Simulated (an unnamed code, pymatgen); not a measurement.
# Diffraction from Sn2As3Ru2 with P in place of As

Space group R-3m (no. 166), a = 3.8009 Å, c = 33.6049 Å.

```csv
site,atom,x,y,z
6c,Sn,1/3,2/3,0.8000
6c,Ru,1/3,2/3,0.9700
6c,As,2/3,1/3,0.7409
3a,As,0,0,0
```

The structure is made up (other elements in a known structure type) and was relaxed with DFT (r2SCAN) in that symmetry; it need not be stable.

Simulated with pymatgen: kinematic powder X-ray diffraction, neutral independent atoms without anomalous dispersion, Lorentz-polarisation factor of an unpolarised beam without monochromator; no thermal factor. The library's third form-factor coefficient of Sn was corrected from 2.118 to 2.78. In this Laue class inequivalent planes fall at the same angle; a line is named by one strong member, which may differ between radiations.

Radiation: Cu Kα (mean) X-rays, λ = 1.54184 Å; lines of intensity 1 or more. Sites are counted in the order of the table. The series: P in place of As, at the fixed cell. At x = 0.3 the mixed sites hold 0.7 As, 0.3 P (multiplicity 6); 0.7 As, 0.3 P (multiplicity 3), and the other members scale with x.

The cell is held, so positions stay and only intensities move (strongest line of each pattern = 100).

| 2θ (°) | hkl | x = 0 | 0.1 | 0.3 |
| --- | --- | --- | --- | --- |
| 7.89 | 003 | 25.4 | 23.1 | 18.6 |
| 15.82 | 006 | 6.1 | 6.9 | 8.7 |
| 27.22 | 101 | <1 | 1.1 | 1.5 |
| 27.61 | 012 | 1.3 | 1.8 | 3.3 |
| 29.14 | 104 | 22.2 | 22.7 | 23.8 |
| 30.23 | 015 | 4.1 | 5.6 | 9.4 |
| 31.96 | 0 0 12 | 2.1 | 2.6 | 3.8 |
| 32.99 | 107 | 100.0 | 100.0 | 100.0 |
| 34.62 | 018 | 3.1 | 3.0 | 2.7 |
| 38.27 | 1 0 10 | 20.7 | 19.7 | 17.6 |
| 40.26 | 0 0 15 | 3.8 | 3.5 | 3.0 |
| 40.28 | 0 1 11 | 34.7 | 35.2 | 36.4 |
| 44.57 | 1 0 13 | 5.9 | 6.0 | 6.3 |
| 46.84 | 0 1 14 | 5.0 | 5.1 | 5.3 |
| 47.86 | 110 | 55.3 | 55.1 | 54.6 |
| 48.59 | 113 | 1.7 | 1.5 | 1.2 |
| 48.78 | 0 0 18 | 5.9 | 6.1 | 6.6 |
| 50.73 | 116 | 1.7 | 2.0 | 2.5 |
| 51.62 | 1 0 16 | 4.2 | 4.5 | 5.3 |
| 54.12 | 0 1 17 | 7.9 | 7.5 | 6.7 |
| 57.02 | 024 | 3.2 | 3.3 | 3.5 |
| 57.66 | 205 | <1 | <1 | 1.5 |
| 58.71 | 1 1 12 | 2.1 | 2.6 | 3.9 |
| 59.31 | 1 0 19 | 1.3 | 1.4 | 1.8 |
| 59.36 | 027 | 17.9 | 17.9 | 17.8 |
| 62.01 | 0 1 20 | 3.1 | 2.9 | 2.6 |
| 62.88 | 0 2 10 | 4.7 | 4.5 | 4.0 |
| 64.27 | 1 1 15 | 5.5 | 5.2 | 4.4 |
| 64.29 | 2 0 11 | 8.4 | 8.6 | 8.9 |
| 67.46 | 0 2 13 | 1.7 | 1.7 | 1.8 |
| 67.61 | 1 0 22 | 5.2 | 4.9 | 4.5 |
| 69.21 | 2 0 14 | 1.5 | 1.6 | 1.6 |
| 70.52 | 0 1 23 | 5.6 | 5.9 | 6.5 |
| 70.74 | 1 1 18 | 11.3 | 11.7 | 12.7 |
| 73.04 | 0 2 16 | 1.4 | 1.6 | 1.9 |

Among lines that reach an intensity of 2 and stay in both lists, at x = 0.3 012 rises most in proportion (1.3 to 3.3) and 003 falls most (25.4 to 18.6). Each list is scaled to its own strongest line, so a change of that line moves all others; ratios of lines are what counts.

The contrast between As and P is 18 electrons for X-rays and 1.45 fm for neutrons (6.58 and 5.13 fm).

Q: Read x from I(012) = 2.50, I(003) = 20.82.

The ratio I(012)/I(003) runs 0.050 at 0, 0.079 at 0.1, 0.178 at 0.3. The sample's 0.120 interpolates to 0.203 on a logarithmic scale of the ratio; the value used was 0.2.

The same ends with neutrons of λ = 2.0775 Å (no thermal factor), 2θ from 0° to 80°, the lines of either list (24 at most); a dash means under 1:

```csv
2θ (°),hkl,x = 0,0.3
10.64,003,46.3,43.6
21.38,006,1.7,2.1
39.62,104,12.6,12.9
44.99,107,100.0,100.0
47.27,018,1.5,1.3
52.43,1 0 10,40.1,38.5
55.25,0 0 15,4.5,4.1
55.28,0 1 11,37.1,37.8
61.45,1 0 13,9.8,10.2
64.77,0 1 14,5.8,5.9
66.27,110,89.7,89.4
67.34,113,9.3,8.8
67.61,0 0 18,7.7,8.1
70.51,116,1.2,1.6
71.84,1 0 16,4.1,4.7
75.61,0 1 17,22.0,21.1
```

Wall times in the study that this comes from, which may hold more runs than are used here (Sn2As3Ru2), all on 4 threads of Intel Xeon 6975P-C (Granite Rapids), shared host:

| program | run | level | atoms | k-mesh | cutoff | runs | wall time |
| --- | --- | --- | --- | --- | --- | --- | --- |
| pymatgen | X-ray powder pattern | – | – | – | – | 4 | 0.99 to 1 s each |
| pymatgen | neutron powder pattern | – | – | – | – | 2 | 1 s each |
| unnamed code | cell relaxation | r2SCAN | 7 | 8×8×8 | 500 eV | 1 | 77 s |

[Logs are printed without paths, hosts, clocks, repeated set-up lines and the standing remarks that a program may print on its own settings, such as how far it seeks lower states.]

[A formula made up here can match a known compound.]
